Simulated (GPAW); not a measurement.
**BeTe (honeycomb monolayer): G0W0 on several meshes in GPAW**

How does the mesh move the gap of BeTe (honeycomb monolayer)?

Program: GPAW 26.7.0. Level of theory: PBE and many-body steps on it, plane waves. Results are calculated unless marked as measured.

Report form: the programs' logs are mostly left out.

### Step 1. The starting structure

The cell holds 2 atoms: 1 Be and 1 Te. Its edges and angles: a = 4.035 Å, b = 4.035 Å, c = 11.400 Å, α = 90.0°, β = 90.0°, γ = 120.0°. Vacuum lies along c.

Coordinates:

```cif
data_structure
_symmetry_space_group_name_H-M 'P 1'
_symmetry_Int_Tables_number 1
_cell_length_a 4.0348
_cell_length_b 4.0348
_cell_length_c 11.4000
_cell_angle_alpha 90.000
_cell_angle_beta 90.000
_cell_angle_gamma 120.000
_cell_volume 160.73
loop_
_atom_site_label
_atom_site_type_symbol
_atom_site_fract_x
_atom_site_fract_y
_atom_site_fract_z
_atom_site_occupancy
Be1 Be 0.33333 0.66667 0.49747 1
Te2 Te 0.66667 0.33333 0.50252 1
```

The structure was relaxed with PBE. The runs that relaxed it are not among those shown. Spin-orbit coupling is left out unless a step names it.

### Step 2. Empty states on the mesh, 9×9×1 mesh, 374 bands

This step: GPAW 26.7.0; DFT, PBE, plane waves, PAW.

The sums over transitions need many empty states on a uniform mesh; this step solves for them.

Contents of run.py:

```python
import json
import numpy as np
from gpaw.mpi import world
from gpaw import GPAW

calc = GPAW('gs.gpw').fixed_density(kpts={'size': (9, 9, 1), 'gamma': True},
    nbands=436,
    convergence={'bands': 374},
    txt='nscf.txt')
calc.write('full.gpw', mode='all')
res = {}
kpts = calc.get_ibz_k_points()
res['kpts'] = kpts
res['eigenvalues'] = [calc.get_eigenvalues(kpt=k) for k in range(len(kpts))]
res['n_electrons'] = calc.get_number_of_electrons()

if world.rank == 0:
    with open('result.json', 'w') as f:
        json.dump(res, f, default=lambda x: x.tolist())
```

The run is started by

```bash
mpirun -n 8 gpaw python run.py
```

It took 4.3 min on 8 MPI ranks of Arm Neoverse V2, shared host; peak memory 2.3 GiB; 31 min of CPU time.

This step gave:

* gap: 3.059 eV
* k of the valence top: 0.3333, 0.3333, 0
* k of the conduction bottom: 0.3333, 0.3333, 0
* least direct gap: 3.059 eV
* k points computed: 12
* lowest point of the top converged band, above the valence top: 98.5458 eV

On this mesh the gap is 3.059 eV.

### Step 3. 9×9×1

G0W0 replaces the xc potential by the self-energy, built once from these orbitals. Only a window of levels is corrected, while the sums run over the empty bands that the input names.

This step: G0W0 on PBE, plane waves, PAW.

Contents of run.py:

```python
import json
import numpy as np
from gpaw.mpi import world
from gpaw.response.g0w0 import G0W0

gw = G0W0('full.gpw',
    filename='gw',
    kpts=[0, 6],
    bands=(2, 6),
    ecut=60,
    nbands=169,
    truncation='2D',
    integrate_gamma='sphere',
    q0_correction=True,
    frequencies={'type': 'nonlinear', 'domega0': 0.15, 'omega2': 15.0},
    eta=0.1,
    nblocksmax=True)
gw.calculate()
res = {mode: {k: v for k, v in r.items() if k != 'sigma_eskwn'}
       for mode, r in gw.all_results.items()}

if world.rank == 0:
    with open('result.json', 'w') as f:
        json.dump(res, f, default=lambda x: x.tolist())
```

The run is started by

```bash
mpirun -n 8 gpaw python run.py
```

Run time: 2.5 min. Hardware: 8 MPI ranks; peak memory 2.8 GiB; 17 min of CPU time.

Numbers from this step:

- G0W0 gap on the points computed: 4.883 eV
- least direct G0W0 gap on the computed points: 4.883 eV
- Z at the valence top: 0.7691
- Z at the conduction bottom: 0.7729
- starting gap on the mesh: 3.059 eV
- k of the valence top: 0.3333, 0.3333, 0
- k of the conduction bottom: 0.3333, 0.3333, 0

The gap on the mesh goes from 3.06 eV to 4.88 eV, a correction of +1.82 eV.

### Step 4. Empty states on the mesh, 6×6×1 mesh, 179 bands

This step: DFT, PBE, plane waves, PAW.

Contents of run.py:

```python
import json
import numpy as np
from gpaw.mpi import world
from gpaw import GPAW

calc = GPAW('gs.gpw').fixed_density(kpts={'size': (6, 6, 1), 'gamma': True},
    nbands=208,
    convergence={'bands': 179},
    txt='nscf.txt')
calc.write('full.gpw', mode='all')
res = {}
kpts = calc.get_ibz_k_points()
res['kpts'] = kpts
res['eigenvalues'] = [calc.get_eigenvalues(kpt=k) for k in range(len(kpts))]
res['n_electrons'] = calc.get_number_of_electrons()

if world.rank == 0:
    with open('result.json', 'w') as f:
        json.dump(res, f, default=lambda x: x.tolist())
```

The run is started by

```bash
mpirun -n 8 gpaw python run.py
```

It took 47 s on 8 MPI ranks; peak memory 1.7 GiB; 6.1 min of CPU time.

This step gave:

* gap: 3.059 eV
* k of the valence top: 0.3333, 0.3333, 0
* k of the conduction bottom: 0.3333, 0.3333, 0
* least direct gap: 3.059 eV
* k points computed: 7
* lowest point of the top converged band, above the valence top: 60.3278 eV

On this mesh the gap is 3.059 eV.

### Step 5. 6×6×1

This step: G0W0 on PBE, plane waves, PAW.

Contents of run.py:

```python
import json
import numpy as np
from gpaw.mpi import world
from gpaw.response.g0w0 import G0W0

gw = G0W0('full.gpw',
    filename='gw',
    kpts=[0, 4],
    bands=(2, 6),
    ecut=60,
    nbands=169,
    truncation='2D',
    integrate_gamma='sphere',
    q0_correction=True,
    frequencies={'type': 'nonlinear', 'domega0': 0.15, 'omega2': 15.0},
    eta=0.1,
    nblocksmax=True)
gw.calculate()
res = {mode: {k: v for k, v in r.items() if k != 'sigma_eskwn'}
       for mode, r in gw.all_results.items()}

if world.rank == 0:
    with open('result.json', 'w') as f:
        json.dump(res, f, default=lambda x: x.tolist())
```

The run is started by

```bash
mpirun -n 8 gpaw python run.py
```

Run time: 37 s. Hardware: 8 MPI ranks; peak memory 2.5 GiB.

Numbers from this step:

- G0W0 gap on the points computed: 4.954 eV
- least direct G0W0 gap on the computed points: 4.954 eV
- Z at the valence top: 0.7865
- Z at the conduction bottom: 0.7750
- starting gap on the mesh: 3.059 eV
- k of the valence top: 0.3333, 0.3333, 0
- k of the conduction bottom: 0.3333, 0.3333, 0

Against G0W0 in GPAW (9×9×1 mesh, 169 bands, screening to 60 eV, full frequency, Hilbert transform), the gap moves by +0.070 eV.

### Step 6. The runs together

Times are wall times on 8 MPI ranks of Arm Neoverse V2, shared host, good to a factor of about two.

```
  run   mesh  bands  screening cutoff (eV)  DFT gap (eV)  gap on the mesh (eV)  direct (eV)     time
9×9×1  9×9×1    169                     60         3.059                 4.883        4.883  2.5 min
6×6×1  6×6×1    169                     60         3.059                 4.954        4.954     37 s
```

### Step 7. What came out

```
9×9×1        : 4.883 eV
6×6×1        : 4.954 eV
known limits : not at the basis limit; no spin-orbit coupling
```

In words: 6×6×1: +0.070 eV against 9×9×1. Bands and cutoff are finite, so the gap is not at the basis limit. The miss can reach some tenths of an eV and take either sign; the mesh is an error of its own. These stock PAW sets were not made for GW; the filled d or f shell of Te lies in the frozen core, which bears on start and correction. In the G0W0 runs levels were corrected at 2 k points alone, so a gap called «on the mesh» is the least over those, and an edge elsewhere would be missed. The many-body steps are scalar-relativistic: spin-orbit coupling is not in them.

[Paths, hosts, dates, memory and timing lines, banners, echoed tables and standing remarks are left out of the program output.]

[Logs are printed without paths, hosts, clocks, repeated set-up lines and the standing remarks that a program may print on its own settings, such as how far it seeks lower states.]

[Runs of the session that timed out or met a known fault of the program may be left out.]

[Hosts, paths, dates, database ids (printed as entryN), source tags and the programs' standing remarks are cut or masked in the printed files.]
